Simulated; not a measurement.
# Slab bands of honeycomb SnTe, 4 layers

Aim: the slab bands of honeycomb SnTe, 4 layers, with their weight on the outer layers.

Program: an electronic-structure code. Level of theory: plane-wave DFT, PBE-D3(BJ), built-in PAW, in the first sound run; inputs show where later runs differ. Results are calculated unless marked as measured.

## Step 1: The structure

The cell holds 8 atoms: 4 Te and 4 Sn. Its edges and angles: a = 4.180 Å, b = 4.180 Å, c = 63.410 Å, α = 90.0°, β = 90.0°, γ = 120.0°. Vacuum lies along c.

## Step 2: Relaxing the slab

The starting cell is a guess, so the in-plane lattice and the atoms are relaxed first, with the slab cut off from its images along the normal.

input.yaml

```yaml
crystal:
  lattice:
    - [4.18, 0.0, 0.0]
    - [-2.09, 3.6199861878, 0.0]
    - [0.0, 0.0, 63.4099999984]
  atoms:
    - { symbol: Te, position: [0.6666666667, 0.3333333333, 0.372181044] }
    - { symbol: Sn, position: [0.3333333333, 0.6666666667, 0.3988329916] }
    - { symbol: Te, position: [0.0, 0.0, 0.4485096988] }
    - { symbol: Sn, position: [0.6666666667, 0.3333333333, 0.4751616464] }
    - { symbol: Te, position: [0.3333333333, 0.6666666667, 0.5248383536] }
    - { symbol: Sn, position: [0.0, 0.0, 0.5514903012] }
    - { symbol: Te, position: [0.6666666667, 0.3333333333, 0.6011670084] }
    - { symbol: Sn, position: [0.3333333333, 0.6666666667, 0.627818956] }
  periodic: [true, true, false]
kpoints:
  mp_grid: { grid: [12, 12, 1] }
hamiltonian:
  xc: pbe
  dispersion: d3bj
scf:
  occupations: { method: fermi_dirac, width: 0.1 }
  convergence: { dr2_threshold: 1.0e-09 }
relax:
  f_tol: 0.01
  max_steps: 60
  cell: {}
output:
  write_potential: true
  write_density: true
  volumetric_format: npy
```

On the command line:

```
> dft run input.yaml --threads 4 --pin off --max-ram 6144MiB --backend cpu --events-out ev --progress --plain --runs-dir out
```

Numbers of over 12 decimals in the logs are rounded to 6 here.

The log of the run:

```text
Warning: relax.cell: scf.convergence.dr2_threshold = 1e-9 eV is looser than the 1.16454411523e-10 eV advised for a relaxation that steers and ends on the stress (1e-10 eV for each atom of the cell: 8, times the square of relax.cell.stress_2d_tol = 0.05 N/m over 26.2 Å (the atoms' height at the walk's start and 5 Å past either face), 1.908e-2 GPa, over a crystal's default 0.05). What an SCF threshold leaves in a stress goes as its square root, and in the free energy as the threshold itself, and one threshold admits the most on a small cell: [figures from the program's tests cut] Set scf.convergence.dr2_threshold to 1.16454411523e-10 eV or tighter. [rest of the remark cut]
Engine: dft, aarch64-unknown-linux-gnu
Pseudopotentials: kind: paw
Pseudopotential: Te, paw, valence charge 16, recommended cutoff 420 eV (normal), Te.paw
Pseudopotential: Sn, paw, valence charge 14, recommended cutoff 420 eV (normal), Sn.paw
Functional definition: PBE
  parameter kappa = 0.804
  parameter beta = 0.066725
  exchange = pbe_x(kappa = kappa, mu = beta*pi^2/3)
  correlation = pbe_c(beta = beta)
Crystal: 8 atoms, lattice volume = 959.491 Å³
Basis set: ecut = 420 eV, 18529 PW (Γ), exchange–correlation on 60×60×864 points (8 copies of the dense FFT grid, shifted against one another)
Bands: 72, of which v1, the nominal top of the filled ones, is band 60 counted from 1 (59 counted from 0)
Symmetry: 6 space group operations
Space group: P3m1 (ITA 156), of the structure as read, at distance tolerance 9.9e-5 Å
k-points: 19 of 144 (time reversal used)
Non-local potential: Te, projectors of the file, l = 0: 2, l = 1: 2, l = 2: 2, l = 3: 2
Non-local potential: Sn, projectors of the file, l = 0: 2, l = 1: 2, l = 2: 2, l = 3: 2
PAW form: soft (Blöchl's): semilocal exchange-correlation on the pseudo side does not see the compensation charge
PAW one-centre angular grid: Te, 590 points (default); XC on 64 Gauss nodes
PAW one-centre angular grid: Sn, 590 points (default); XC on 64 Gauss nodes
Initial density: superposition of atomic densities (neutral atoms: chi_scale 0, normalization atom), corrected by the library's trained network
Initial wavefunctions: pseudopotential atomic-orbital guess
Functional: x = pbe(κ = 0.804, μ = 0.219515), c = pbe(β = 0.066725)
SCF iter   1: F=—  HF=-52020.805320 eV  |F-HF|=—  |Δ(HF+E_count)|=         —  Δρ=1.08e-3  dr2=1.09e0  ethr=1.77e-3  ⟨swp⟩=14.7  Hψ=7693  notcnv=0
preconditioner: auto → LDOS  [metal: Δε(μ)=0.190 eV  Ē_g=7.470 eV  σ=0.100 eV  W_gap=0.44  n_scr=140 (ndim 8)  ℏωp=7.6 eV  f_vac=0.682  D(μ)=0.72/eV (n_scr^D=6)  β→1.0]
SCF iter   2: F=—  HF=-52020.807522 eV  |F-HF|=—  |Δ(HF+E_count)|=   2.20e-3  Δρ=1.78e-3  dr2=2.78e0  ethr=9.11e-4  ⟨swp⟩=3.9  Hψ=2163  notcnv=0  defer=4  recentre
SCF iter   3: F=—  HF=-52020.760221 eV  |F-HF|=—  |Δ(HF+E_count)|=   4.73e-2  Δρ=5.83e-4  dr2=4.29e-1  ethr=9.11e-4  ⟨swp⟩=3.3  Hψ=2209  notcnv=0  defer=3
SCF iter   4: F=—  HF=-52020.743952 eV  |F-HF|=—  |Δ(HF+E_count)|=   1.63e-2  Δρ=4.80e-4  dr2=6.12e-3  ethr=3.58e-4  ⟨swp⟩=2.1  Hψ=1703  notcnv=0  defer=2
SCF iter   5: F=—  HF=-52020.741778 eV  |F-HF|=—  |Δ(HF+E_count)|=   2.17e-3  Δρ=1.35e-4  dr2=4.20e-4  ethr=5.10e-6  ⟨swp⟩=2.8  Hψ=2675  notcnv=0  defer=1
SCF iter   6: F=—  HF=-52020.741720 eV  |F-HF|=—  |Δ(HF+E_count)|=   5.81e-5  Δρ=4.70e-5  dr2=1.84e-4  ethr=3.50e-7  ⟨swp⟩=3.0  Hψ=2583  notcnv=0  defer=1
SCF iter   7: F=—  HF=-52020.741713 eV  |F-HF|=—  |Δ(HF+E_count)|=   6.34e-6  Δρ=1.97e-5  dr2=1.46e-4  ethr=1.53e-7  ⟨swp⟩=2.4  Hψ=1757  notcnv=0  defer=1
SCF iter   8: F=—  HF=-52020.741708 eV  |F-HF|=—  |Δ(HF+E_count)|=   5.02e-6  Δρ=6.59e-6  dr2=2.20e-6  ethr=1.22e-7  ⟨swp⟩=1.9  Hψ=1697  notcnv=0  defer=1
SCF iter   9: F=—  HF=-52020.741572 eV  |F-HF|=—  |Δ(HF+E_count)|=   1.36e-4  Δρ=2.58e-6  dr2=3.14e-7  ethr=1.83e-9  ⟨swp⟩=3.0  Hψ=2479  notcnv=0  defer=1
SCF iter  10: F=—  HF=-52020.741573 eV  |F-HF|=—  |Δ(HF+E_count)|=   9.96e-8  Δρ=1.36e-6  dr2=8.85e-8  ethr=2.61e-10  ⟨swp⟩=2.1  Hψ=2192  notcnv=0  defer=1
SCF iter  11: F=—  HF=-52020.741573 eV  |F-HF|=—  |Δ(HF+E_count)|=   2.76e-8  Δρ=4.49e-7  dr2=5.49e-9  ethr=7.38e-11  ⟨swp⟩=2.2  Hψ=1653  notcnv=0  defer=1
SCF iter  12: F=—  HF=-52020.741573 eV  |F-HF|=—  |Δ(HF+E_count)|=   5.52e-9  Δρ=1.82e-7  dr2=1.12e-9  ethr=1.00e-12  ⟨swp⟩=11.9  Hψ=9725  notcnv=0
SCF iter  13: F=-52020.741573 eV  HF=-52020.741573 eV  |F-HF|=1.05e-9  |Δ(HF+E_count)|=   2.11e-9  Δρ=7.52e-8  dr2=1.33e-10  ethr=1.00e-12  ⟨swp⟩=9.5  Hψ=7816  notcnv=0
SCF 1 converged in 13 iterations: F = -52020.741573 eV  dr2 = 1.33e-10
  greatest PAW one-centre occupation: 0.998 electrons in one spin orbital (limit 2), on the Te atom at site 6 (counted from 0), in its partial waves of l = 2
relax step   1: F+E_penalty+E_count = -52020.74157261 eV  Δ(F+E_penalty+E_count) = +0.000e0 eV  max|allowed force component| = 1.491e-1 eV/Å  Δτ_max = 0.0000 Å  P = +0.192 N/m  Ω = 959.491 Å³  fix = [c, alpha, beta]  reactions: c +0.000 N/m  (13 SCF iters, accepted)
Crystal: 8 atoms, lattice volume = 958.319 Å³
Basis set: ecut = 420 eV, 18493 PW (Γ), exchange–correlation on 60×60×864 points (8 copies of the dense FFT grid, shifted against one another)
Initial density: handed on by an earlier stage of this run
Initial wavefunctions: those handed on with the density
iter 1 solved again at ethr=6.47e-5 eV; its pass at ethr=3.10e-3 eV (dr2=7.76e-2 eV) is discarded
SCF iter   1: F=—  HF=-52020.799429 eV  |F-HF|=—  |Δ(HF+E_count)|=         —  Δρ=2.74e-3  dr2=7.70e-2  ethr=6.47e-5  ⟨swp⟩=2.1  Hψ=7545  notcnv=0
preconditioner: auto → LDOS  [metal: Δε(μ)=0.037 eV  Ē_g=7.477 eV  σ=0.100 eV  W_gap=0.09  n_scr=140 (ndim 8)  ℏωp=7.6 eV  f_vac=0.689  D(μ)=1.77/eV (n_scr^D=10)  β→1.0]
SCF iter   2: F=—  HF=-52020.801947 eV  |F-HF|=—  |Δ(HF+E_count)|=   2.52e-3  Δρ=7.77e-4  dr2=3.01e-2  ethr=6.42e-5  ⟨swp⟩=2.3  Hψ=2077  notcnv=0
SCF iter   3: F=—  HF=-52020.799937 eV  |F-HF|=—  |Δ(HF+E_count)|=   2.01e-3  Δρ=5.47e-4  dr2=2.14e-2  ethr=2.51e-5  ⟨swp⟩=3.0  Hψ=2699  notcnv=0
SCF iter   4: F=—  HF=-52020.797385 eV  |F-HF|=—  |Δ(HF+E_count)|=   2.55e-3  Δρ=2.17e-4  dr2=2.08e-3  ethr=1.78e-5  ⟨swp⟩=2.1  Hψ=1685  notcnv=0
SCF iter   5: F=—  HF=-52020.797024 eV  |F-HF|=—  |Δ(HF+E_count)|=   3.61e-4  Δρ=5.13e-5  dr2=2.09e-4  ethr=1.73e-6  ⟨swp⟩=2.8  Hψ=1999  notcnv=0
SCF iter   6: F=—  HF=-52020.797006 eV  |F-HF|=—  |Δ(HF+E_count)|=   1.79e-5  Δρ=1.32e-5  dr2=8.19e-6  ethr=1.74e-7  ⟨swp⟩=2.6  Hψ=2268  notcnv=0
SCF iter   7: F=—  HF=-52020.796879 eV  |F-HF|=—  |Δ(HF+E_count)|=   1.27e-4  Δρ=4.76e-6  dr2=5.23e-7  ethr=6.82e-9  ⟨swp⟩=3.0  Hψ=2435  notcnv=0
[...]
relax step  11: F+E_penalty+E_count = -52020.97277188 eV  Δ(F+E_penalty+E_count) = -5.344e-3 eV  max|allowed force component| = 1.060e-1 eV/Å  Δτ_max = 0.0237 Å  P = +0.026 N/m  Ω = 1018.529 Å³  energy of the carried Pulay correction = -2.600e-3 eV  fix = [c, alpha, beta]  reactions: c +0.000 N/m  (9 SCF iters, accepted)
relax step  12: F+E_penalty+E_count = -52020.98911678 eV  Δ(F+E_penalty+E_count) = -1.634e-2 eV  max|allowed force component| = 8.292e-2 eV/Å  Δτ_max = 0.1613 Å  P = -0.207 N/m  Ω = 1023.991 Å³  energy of the carried Pulay correction = -2.833e-3 eV  fix = [c, alpha, beta]  reactions: c -0.000 N/m  (10 SCF iters, accepted)
relax step  13: F+E_penalty+E_count = -52020.99742503 eV  Δ(F+E_penalty+E_count) = -8.308e-3 eV  max|allowed force component| = 4.773e-2 eV/Å  Δτ_max = 0.1072 Å  P = +0.170 N/m  Ω = 1015.333 Å³  energy of the carried Pulay correction = -2.464e-3 eV  fix = [c, alpha, beta]  reactions: c +0.000 N/m  (10 SCF iters, accepted)
relax step  14: F+E_penalty+E_count = -52020.99791585 eV  Δ(F+E_penalty+E_count) = -4.908e-4 eV  max|allowed force component| = 1.987e-2 eV/Å  Δτ_max = 0.0151 Å  P = -0.013 N/m  Ω = 1019.739 Å³  energy of the carried Pulay correction = -2.652e-3 eV  fix = [c, alpha, beta]  reactions: c -0.000 N/m  (9 SCF iters, accepted)
relax step  15: F+E_penalty+E_count = -52020.99799180 eV  Δ(F+E_penalty+E_count) = -7.595e-5 eV  max|allowed force component| = 2.221e-3 eV/Å  Δτ_max = 0.0089 Å  P = +0.010 N/m  Ω = 1019.778 Å³  energy of the carried Pulay correction = -2.654e-3 eV  fix = [c, alpha, beta]  reactions: c +0.000 N/m  (8 SCF iters, accepted)
Initial wavefunctions: pseudopotential atomic-orbital guess (no wavefunctions were taken with the density)
iter 1 solved again at ethr=3.53e-6 eV; its pass at ethr=3.10e-3 eV (dr2=4.23e-3 eV) is discarded
SCF iter   1: F=—  HF=-52020.994230 eV  |F-HF|=—  |Δ(HF+E_count)|=         —  Δρ=1.34e-4  dr2=5.79e-6  ethr=3.53e-6  ⟨swp⟩=4.1  Hψ=11720  notcnv=0
eigensolver tolerance schedule: the retry pair's looser diagonalisation over-reported the residual by 729.55 of it (diagonalisation noise at 4.91 of the residual, at the tolerance the schedule requests for it); recorded, not acted on — ethr = c·dr2/N_el stays at c = 1.0e-1
preconditioner: auto → LDOS  [metal: Δε(μ)=0.046 eV  Ē_g=7.736 eV  σ=0.100 eV  W_gap=0.11  n_scr=152 (ndim 8)  ℏωp=7.4 eV  f_vac=0.727  D(μ)=2.08/eV (n_scr^D=12)  β→1.0]
SCF iter   2: F=—  HF=-52021.000710 eV  |F-HF|=—  |Δ(HF+E_count)|=   6.48e-3  Δρ=1.24e-5  dr2=1.97e-6  ethr=4.83e-9  ⟨swp⟩=4.8  Hψ=4012  notcnv=0
SCF iter   3: F=—  HF=-52021.000689 eV  |F-HF|=—  |Δ(HF+E_count)|=   2.09e-5  Δρ=4.55e-6  dr2=1.64e-7  ethr=1.64e-9  ⟨swp⟩=2.4  Hψ=2542  notcnv=0
SCF iter   4: F=—  HF=-52021.000708 eV  |F-HF|=—  |Δ(HF+E_count)|=   1.89e-5  Δρ=9.83e-7  dr2=1.28e-8  ethr=1.37e-10  ⟨swp⟩=3.1  Hψ=2961  notcnv=0
SCF iter   5: F=—  HF=-52021.000710 eV  |F-HF|=—  |Δ(HF+E_count)|=   1.58e-6  Δρ=5.24e-7  dr2=5.80e-9  ethr=1.06e-11  ⟨swp⟩=3.4  Hψ=3157  notcnv=0
SCF iter   6: F=-52021.000710 eV  HF=-52021.000710 eV  |F-HF|=3.40e-8  |Δ(HF+E_count)|=   1.34e-7  Δρ=1.55e-7  dr2=5.34e-10  ethr=1.00e-12  ⟨swp⟩=18.5  Hψ=11497  notcnv=0
SCF 16 converged in 6 iterations: F = -52021.000710 eV  dr2 = 5.34e-10
relax step  16: F+E_penalty+E_count = -52021.00070988 eV  Δ(F+E_penalty+E_count) = -2.718e-3 eV  max|allowed force component| = 2.145e-3 eV/Å  Δτ_max = 0.0000 Å  P = +0.007 N/m  Ω = 1019.778 Å³  fix = [c, alpha, beta]  reactions: c +0.000 N/m  stress off target by 7.21e-3 N/m on what of the cell is left free  SCF on the basis re-selected at this cell (its energy is not comparable with the rows above)  (6 SCF iters)
basis re-selected at this cell: Δ(F+E_penalty+E_count) = -2.718e-3 eV, ΔP = -0.003 N/m vs the last step (what re-selecting the basis moved, of the pressure what is left beyond the Pulay correction that the steps carried, after the strain that the cell walked since its last selection, with what the two solves' SCF thresholds leave and, on support functions, any second-order correction that the steps lacked; it is no m [...]
WARN: The output density's exchange-correlation potential varies sharply where the density is thin. Do not read a vacuum level from v_tot or v_xc, or from such a field of the output density. On a cell that repeats whose density bears no net charge and no dipole along the vacuum's axis use v_es (v_loc + v_h of the components); under efield.dipole_correction with no amplitude use v_es + v_field, which holds any externa [...]
SCF converged after 6 iterations
Free energy (F): -52021.000710 eV
Harris-Foulkes:  -52021.000710 eV  (|F-HF|=3.40e-8)
Internal energy: -52020.930120 eV  (E = F + TS)
E sigma→0 (E₀):  -52020.965415 eV
Entropy (-TS):   -0.070590 eV (-8.824 meV/atom)
Fermi energy:    -4.125915 eV
--- Per-component energies (eV) ---
  E_band       = -3065.366765
  E_kinetic    = 1464.107812
  E_local      = -873439.747472  (includes V_loc(G=0)·N_el)
  E_nonlocal   = -1371.470069
  E_hartree    = 437004.642124
  E_xc         = -2028.324773
  E_vxc        = -800.630992  (∫ρ·V_xc dr)
  E_paw        = -35185.939205  (= ΣΔE_a)
  E_vpaw       = -2926.913345  (= ΣTr[D̂ρ^β])
  E_aug_tail   = -0.000728  (compensation charges beyond the density's cutoff)
  E_ewald      = 421538.540248
  E_disp       = -2.738057  (pairwise vdW)
  E_smearing   = -0.070590  (= −TS)
  E_closure    = 0.000000  (closes the sum)
  Σ components = -52021.000710   (vs F -52021.000710, Δ=0.00e0)
--- Forces (eV/Å), atoms counted from 1 ---
  atom   1  Te    -0.00000000    -0.00000000    -0.00106696
  atom   2  Sn     0.00000000     0.00000000     0.00214574
  atom   3  Te     0.00000000     0.00000000    -0.00132113
  atom   4  Sn    -0.00000000     0.00000000     0.00204352
  atom   5  Te    -0.00000000    -0.00000000    -0.00055911
  atom   6  Sn     0.00000000     0.00000000    -0.00011665
  atom   7  Te     0.00000000    -0.00000000     0.00080410
  atom   8  Sn     0.00000000    -0.00000000    -0.00192721
  max |Σ_I F_I| component: 2.29e-6 eV/Å
--- 2D stress c σ (N/m, compression-positive) ---
        0.007215      -0.000000      -0.000000
       -0.000000       0.007215      -0.000000
       -0.000000      -0.000000       0.000000
  P = ½ c Tr σ = 0.0072 N/m
--- Band table (eV; the first three rows and the last of 19) ---
  k-point 0: bands = [... 56 lower, -5.1497, -5.1497, -4.7168, -4.1620, -3.8690, -2.9783, -2.9783, -2.6723, ... 8 higher]
  k-point 1: bands = [... 56 lower, -5.2201, -5.1886, -4.5018, -3.9520, -3.7778, -3.1616, -2.8814, -2.7434, ... 8 higher]
  k-point 2: bands = [... 56 lower, -5.4040, -5.3005, -4.8385, -4.1685, -3.6301, -2.9130, -2.7280, -2.5255, ... 8 higher]
  k-point 18: bands = [... 56 lower, -6.7220, -6.2202, -5.6614, -5.3803, -3.6564, -3.1640, -2.9601, -2.2834, ... 8 higher]
  the weakly bound empty levels are not read free of the cell's end (no_gap_told)
--- Relaxed structure (15 steps of the walk, 14 accepted, 1 SCFs on fresh bases) ---
  F+E_penalty+E_count = -52021.00070988 eV   max|allowed force component| = 2.145e-3 eV/Å   (the final SCF, on the basis selected at the relaxed cell)
  cell:  # Å, volume = 1019.7782 Å³
    - [4.309319, 0, 0]
    - [-2.154660, 3.731980, 0]
    - [0, 0, 63.4099999984]
  atoms:
    - { symbol: Te, position: [0.666667, 0.333333, 0.394613] }
    - { symbol: Sn, position: [0.333333, 0.666667, 0.419712] }
    - { symbol: Te, position: [1.0969434609682193e-17, 4.914509370702891e-18, 0.456091] }
    - { symbol: Sn, position: [0.666667, 0.333333, 0.481866] }
    - { symbol: Te, position: [0.333333, 0.666667, 0.517678] }
    - { symbol: Sn, position: [-1.1355660829329867e-17, -5.087545852819683e-18, 0.543642] }
    - { symbol: Te, position: [0.666667, 0.333333, 0.579981] }
    - { symbol: Sn, position: [0.333333, 0.666667, 0.606416] }
```

Elapsed: 11 min, on 4 threads of Arm Neoverse V1, shared host; peak memory 2.5 GiB; 45 min of CPU time.

Step by step:

| step | energy less that of the first step (eV) | largest force component (eV/Å) | volume (Å³) |
| --- | --- | --- | --- |
| 1 | 0.0000 | 0.1491 | 959.49 |
| 2 | -0.0553 | 0.1218 | 958.32 |
| 3 | -0.1159 | 0.0630 | 967.70 |
| 4 | -0.1644 | 0.0604 | 983.21 |
| 5 | -0.2003 | 0.0364 | 1008.01 |
| 6 | -0.2105 | 0.1428 | 1025.93 |
| 7 | -0.2172 | 0.0943 | 1035.84 |
| 8 | -0.2113 | 0.3616 | 1036.21 |
| 9 | -0.2250 | 0.0535 | 1031.66 |
| 10 | -0.2259 | 0.0920 | 1026.77 |
| 11 | -0.2312 | 0.1060 | 1018.53 |
| 12 | -0.2475 | 0.0829 | 1023.99 |
| 13 | -0.2559 | 0.0477 | 1015.33 |
| 14 | -0.2563 | 0.0199 | 1019.74 |
| 15 | -0.2564 | 0.0022 | 1019.78 |
| 16* | -0.2591 | 0.0021 | 1019.78 |

Relaxation steps marked * repeat the geometry before them on a plane-wave basis chosen anew for their cell, so energy and pressure can jump there. Relaxation step 8 was tried and not accepted.

The run keeps the 6 symmetry operations that it works with, so distortions that break them were not tested.

| cell as run | before | after | change |
| --- | --- | --- | --- |
| a (Å) | 4.180 | 4.309 | +3.1 % |
| b (Å) | 4.180 | 4.309 | +3.1 % |

The atoms that moved most (Å, along periodic axes as changes of fractional coordinates times the final cell, across vacuum about the mean position):

| atom | dx | dy | dz | length |
| --- | --- | --- | --- | --- |
| Te1 | 0.000 | 0.000 | 1.422 | 1.422 |
| Sn8 | 0.000 | 0.000 | -1.357 | 1.357 |
| Te7 | 0.000 | 0.000 | -1.343 | 1.343 |
| Sn2 | 0.000 | 0.000 | 1.324 | 1.324 |
| Sn6 | 0.000 | 0.000 | -0.498 | 0.498 |
| Te3 | 0.000 | 0.000 | 0.481 | 0.481 |
| Te5 | 0.000 | 0.000 | -0.454 | 0.454 |
| Sn4 | 0.000 | 0.000 | 0.425 | 0.425 |

The relaxed structure:

```cif
data_structure
_symmetry_space_group_name_H-M 'P 1'
_symmetry_Int_Tables_number 1
_cell_length_a 4.3093
_cell_length_b 4.3093
_cell_length_c 63.4100
_cell_angle_alpha 90.000
_cell_angle_beta 90.000
_cell_angle_gamma 120.000
_cell_volume 1019.78
loop_
_atom_site_label
_atom_site_type_symbol
_atom_site_fract_x
_atom_site_fract_y
_atom_site_fract_z
_atom_site_occupancy
Te1 Te 0.66667 0.33333 0.39461 1
Sn2 Sn 0.33333 0.66667 0.41971 1
Te3 Te 0.00000 0.00000 0.45609 1
Sn4 Sn 0.66667 0.33333 0.48187 1
Te5 Te 0.33333 0.66667 0.51768 1
Sn6 Sn 0.00000 0.00000 0.54364 1
Te7 Te 0.66667 0.33333 0.57998 1
Sn8 Sn 0.33333 0.66667 0.60642 1
```

This step gave:

```yaml
energy_at_zero_smearing: -52020.9654 eV
```

The lattice constant a goes from 4.180 to 4.309 Å.

(Continued in part 2 of 3.)

[Logs are printed without paths, hosts, clocks, repeated set-up lines and the standing remarks that a program may print on its own settings, such as how far it seeks lower states.]

[Hosts, paths, dates, database ids (printed as entryN), source tags and the programs' standing remarks are cut or masked in the printed files.]

[Maps of the electrostatic potential energy from the program leave out the sawtooth potential of an applied field or a dipole correction, so their vacuum need not be flat; planar profiles and work functions include it.]
